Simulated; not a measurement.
Computed results, one entry a study.

**3-layer 2H-WSSe (ABA) in a perpendicular field**

The cell holds 9 atoms: 3 Se, 3 W and 3 S. Cell: a = 3.220 Å, b = 3.220 Å, c = 33.706 Å, α = 90.0°, β = 90.0°, γ = 120.0°. Regions: layer 1: 2H-WSSe, 3 atoms (1 Se, 1 W and 1 S); layer 2: 2H-WSSe, 3 atoms (1 Se, 1 W and 1 S); layer 3: 2H-WSSe, 3 atoms (1 Se, 1 W and 1 S). Vacuum lies along c.

```
method                                     : plane-wave DFT, PBE-D3(BJ), built-in PAW (and 1 further level or step)
program                                    : unnamed code
settings of one run                        : cutoff 420 eV, 18×18×1 k-mesh, smearing width 0.02585 eV, 3 layers, stack 3-layer 2H-WSSe (ABA), PAW set soft 2
cost                                       : 12 runs, 15 min in all on 4 threads of Arm Neoverse V1, shared host (the runs of this entry)
notes                                      : The program’s warnings: xc potential rough in thin density. Semilocal functionals give gaps that are too small, and excitons are not included. Spin-orbit coupling is left out, which matters for the bands of elements this heavy.
gap without field                          : 0.409 eV
ionisation energy, upper face              : 5.68 eV
electron affinity, upper face              : 5.27 eV
step between the vacuum levels             : 2.02 eV
equivalent conductor thickness, atoms held : 16.2 Å
```

The induced dipole equals that of a perfect conductor 16.18 Å thick, while the outer atoms lie 15.71 Å apart; an out-of-plane ε follows only once a thickness t is chosen, by 1 − 1/ε = 16.18 Å / t. The two faces differ: the vacuum level above lies 2.02 eV higher than the one below.

[Logs are printed without paths, hosts, clocks, repeated set-up lines and the standing remarks that a program may print on its own settings, such as how far it seeks lower states.]

[Hosts, paths, dates, database ids (printed as entryN), source tags and the programs' standing remarks are cut or masked in the printed files.]

[Maps of the electrostatic potential energy from the program leave out the sawtooth potential of an applied field or a dipole correction, so their vacuum need not be flat; planar profiles and work functions include it.]
